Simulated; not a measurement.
# Settings and their price: (10,0) carbon nanotube bundle (120 atoms)

The cell holds 120 atoms: 120 C. Cell: a = 11.130 Å, b = 11.130 Å, c = 12.544 Å, α = 90.0°, β = 90.0°, γ = 120.0°. It derives from C (graphene). Graphene sheet (a = 2.46 Å) rolled into a (10,0) tube of diameter 7.83 Å, 3 periods, hexagonal bundle with 3.3 Å between walls; minimised with a classical potential (one cell length free).

Geometry: as built.

Reference run: Kohn-Sham DFT, PBE+D3(BJ), PAW (set soft_2), plane waves, cutoff 420 eV, k-mesh 2×2×1, fermi-dirac smearing of 0.05 eV.

```
r.m.s. force component : 0.1393 eV/Å
pressure               : 11.47 GPa
SCF cycles             : 8
time                   : 80 s on 4 threads of Arm Neoverse V2, shared host
```

Variants, in no order:
A. functional LDA (no dispersion)
B. norm-conserving potentials (1116 eV)
C. support functions high
D. k-mesh 3×3×2
E. Γ point alone

**Question.** Rank the variants by how far their forces lie from the reference's, least first.

B, C, E, A, D.

| variant | Δ force, r.m.s. (meV/Å) | share of r.m.s. force (%) |
| --- | --- | --- |
| B. norm-conserving potentials (1116 eV) | 0.911 | 0.654 |
| C. support functions high | 1.37 | 0.986 |
| E. Γ point alone | 46.8 | 33.6 |
| A. functional LDA (no dispersion) | 96.5 | 69.3 |
| D. k-mesh 3×3×2 | 191 | 137 |

[Logs are printed without paths, hosts, clocks, repeated set-up lines and the standing remarks that a program may print on its own settings, such as how far it seeks lower states.]

[Hosts, paths, dates, database ids (printed as entryN), source tags and the programs' standing remarks are cut or masked in the printed files.]
